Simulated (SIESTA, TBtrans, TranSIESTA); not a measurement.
# Green-function transport: Co chain with one bond drawn out by 0.3 Å, first of a series, part 4 of 4

Aim: the trend of the conductance over a series that starts from Co chain with one bond drawn out by 0.3 Å. The current runs along the third cell vector; the first and last atoms are layers of the leads.

SIESTA 5.4.2, TranSIESTA 5.4.2 and TBtrans 5.4.2; PBEsol, numerical atomic orbitals (DZP), PseudoDojo norm-conserving files converted to PSML; Green functions with half-infinite leads (the session's first sound run).

So far, conductance (G₀): step 4 (transmission at zero bias, case stretch 0.3 Å) 2.57; step 6 (another cell, case stretch 0.7 Å) 1.29; step 8 (another cell, case stretch 1.2 Å) 0.864; step 10 (another cell, case stretch 1.8 Å) 0.525; step 12 (another cell, case stretch 2.5 Å) 0.176.

## (14) T(E) at 0 V, case stretch 3.2 Å

This step: PBEsol, numerical atomic orbitals (DZP), PseudoDojo norm-conserving files converted to PSML; open system by non-equilibrium Green functions (TBtrans 5.4.2).

Contents of TBT.fdf:

```
TS.Voltage 0 eV
%block TBT.k
  1 0 0 0.0
  0 1 0 0.0
  0 0 1 0.0
%endblock TBT.k
%block TBT.Contour.line
  from -2.0125 eV to 2.0125 eV
  delta 0.025 eV
  method mid-rule
%endblock TBT.Contour.line
TBT.T.Bulk true
TBT.DOS.Gf true
TBT.T.Eig 3
TBT.Elecs.Eta 0.0001 eV
TBT.DOS.A true
TBT.Current.Orb true
%include DEV.fdf
```

Run with:

```sh
$ OMP_NUM_THREADS=1 mpirun -n 4 tbtrans TBT.fdf > s5.tbt0.out
```

The program printed:

```text
[set-up: chosen lines alone; mixer, timer, moment and ruler lines and repeats of a warning are left out throughout]
                           *  WELCOME TO TBtrans  *
reinit: Reading from file TBT.fdf
reinit: System Label: DEV
tbt: Number of transport k-points = 1
tbt: Electronic temperature (reference)             =  300.0000 K
tbt: No applied bias
tbt:           >> Electrodes <<
tbt: >> Left
tbt:   Chemical shift                               =    0.000000 eV
tbt:   Electronic temperature                       =  300.000000 K
[...]
Left principal cell is perfect!
 Right principal cell is perfect!
Region (4): [A]-device
  [ 5 -- 8 ]
  [ 1 -- 4 ]
  [ 5 -- 6 ]
  [ 9 -- 12 ]
  [ 7 -- 8 ]
Region (4): [TRI] device region
tbt: [memory] sum of electrode and sparse: 929.008 kB
tbt: Estimated file size of DEV.TBT_UP.nc: 2.059 MB
[...]
Currents (ensure entire Fermi function window):
Left -> Right, V [V] / I [A]:  0.00000     V /  0.00000     A
Left -> Right, V [V] / P [W]:  0.00000     V /  0.00000     W
[...]
tbt: Estimated file size of DEV.TBT_DN.nc: 2.059 MB
[...]
Currents (ensure entire Fermi function window):
Left -> Right, V [V] / I [A]:  0.00000     V /  0.00000     A
Left -> Right, V [V] / P [W]:  0.00000     V /  0.00000     W
```

Wall time 4.3 s (4 MPI ranks of Arm Neoverse V2, shared host); peak memory 0.22 GiB.

Each spin. The transmission by energy, zero at the Fermi level:

```
energy (eV)      up     down
     -2.000  0.0120  0.00123
     -1.800  0.0152  0.00172
     -1.600  0.0185  0.00254
     -1.400  0.0210   0.0104
     -1.200  0.0228   0.0117
     -1.000  0.0242   0.0113
     -0.800  0.0258   0.0117
     -0.600  0.0271   0.0127
     -0.400  0.0286   0.0143
     -0.200  0.0303   0.0164
      0.000  0.0324   0.0192
      0.200  0.0349   0.0223
      0.400  0.0380   0.0255
      0.600  0.0416   0.0282
      0.800  0.0461   0.0304
      1.000  0.0515   0.0326
      1.200  0.0580   0.0349
      1.400  0.0661   0.0434
      1.600  0.0760   0.0528
      1.800  0.0887   0.0641
      2.000   0.104   0.0779
```

The conductance is 0.0258 G0, 0.010 times that of the case stretch 0.3 Å. The largest eigenchannels at the Fermi level pass 0.032 and 0.019. The thermopower is negative, since T(E) rises through the Fermi level. By hand: Mott's formula S = −(π²k²T/3e) d ln T/dE has the factor 7.33 µV/K × eV at 300 K; T(−0.05 eV) = 0.05031 and T(+0.05 eV) = 0.05294 give a slope of 0.510 per eV and S ≈ -3.73 µV/K, against -3.73 from the full integral.

## (15) Side by side

The runs compared:

```
         case  conductance (G₀)  thermopower (μV/K)
stretch 0.3 Å             2.571             -0.1329
stretch 0.7 Å             1.289              -1.970
stretch 1.2 Å            0.8643              -1.675
stretch 1.8 Å            0.5252              -3.044
stretch 2.5 Å            0.1760              -3.755
stretch 3.2 Å           0.02581              -3.732
```

The runs together, line up. Transmission, up against energy, zero at the Fermi level:

```
energy (eV)  stretch 0.3 Å  stretch 0.7 Å  stretch 1.2 Å  stretch 1.8 Å  stretch 2.5 Å  stretch 3.2 Å
     -2.000           3.27           1.62          0.667          0.259         0.0758         0.0120
     -1.800           3.34           1.68          0.726          0.302         0.0944         0.0152
     -1.600           3.31           1.63          0.769          0.345          0.114         0.0185
     -1.400           3.15           1.49          0.798          0.387          0.132         0.0210
     -1.200           2.80           1.31          0.815          0.425          0.147         0.0228
     -1.000           2.11           1.13          0.821          0.458          0.160         0.0242
     -0.800          0.999          0.976          0.818          0.481          0.172         0.0258
     -0.600          0.999          0.980          0.839          0.511          0.182         0.0271
     -0.400          0.999          0.984          0.858          0.541          0.194         0.0286
     -0.200          1.000          0.988          0.877          0.572          0.207         0.0303
      0.000          1.000          0.991          0.896          0.604          0.222         0.0324
      0.200          1.000          0.994          0.914          0.638          0.239         0.0349
      0.400          1.000          0.997          0.931          0.675          0.259         0.0380
      0.600          1.000          0.999          0.948          0.713          0.282         0.0416
      0.800          0.999          1.000          0.963          0.752          0.310         0.0461
      1.000          0.998          1.000          0.977          0.794          0.341         0.0515
      1.200          0.997          0.998          0.988          0.835          0.378         0.0580
      1.400          0.995          0.995          0.996          0.876          0.420         0.0661
      1.600          0.993          0.990          1.000          0.915          0.469         0.0760
      1.800           2.83           1.99           1.29           1.01          0.533         0.0887
      2.000           2.90           2.30           1.50           1.10          0.602          0.104
```

## (16) The series

This step: conductance over a series of junctions (SIESTA post-processed).

The members are gathered to read the trend.

Conductance against stretch:

```
stretch (Å)  conductance (G0 = 2e²/h, a cell)
       0.30                              2.57
       0.70                              1.29
       1.20                             0.864
       1.80                             0.525
       2.50                             0.176
       3.20                            0.0258
```

The thermopower by stretch:

```
stretch (Å)  thermopower (μV/K)
       0.30              -0.133
       0.70               -1.97
       1.20               -1.67
       1.80               -3.04
       2.50               -3.76
       3.20               -3.73
```

## (17) Results

```
conductance, stretch 0.3 Å : 2.57 G₀
conductance, stretch 3.2 Å : 0.0258 G₀
```

**Reading.** The conductance goes from 2.57 to 0.0258 G0 as the stretch goes from 0.3 to 3.2 Å, falling at every step. In the case stretch 0.3 Å the junction passes 74 % of what the lead's channels allow. Its spin polarisation (up − down)/(up + down) at the Fermi level is -61 %, and it runs from -61 to -61 % within 0.08 eV. The geometry stands as built, unrelaxed. The gap nears the reach of the confined orbitals, which cut the vacuum tails short, so tunnelling comes out too weak there. The leads are evenly spaced chains of single atoms, an idealisation: real ones can dimerise or buckle. Of the session's 21 records, 7 are not shown: repeated electrode runs and relaxations, cycles of the same form as earlier ones, some side tests of settings, or summaries that rest on unsound runs.

[Logs are printed without paths, hosts, clocks, repeated set-up lines and the standing remarks that a program may print on its own settings, such as how far it seeks lower states.]

[Hosts, paths, dates, database ids (printed as entryN), source tags and the programs' standing remarks are cut or masked in the printed files.]

[The hand estimate by Mott's formula is printed only where it lies within 25 % of the full integral.]
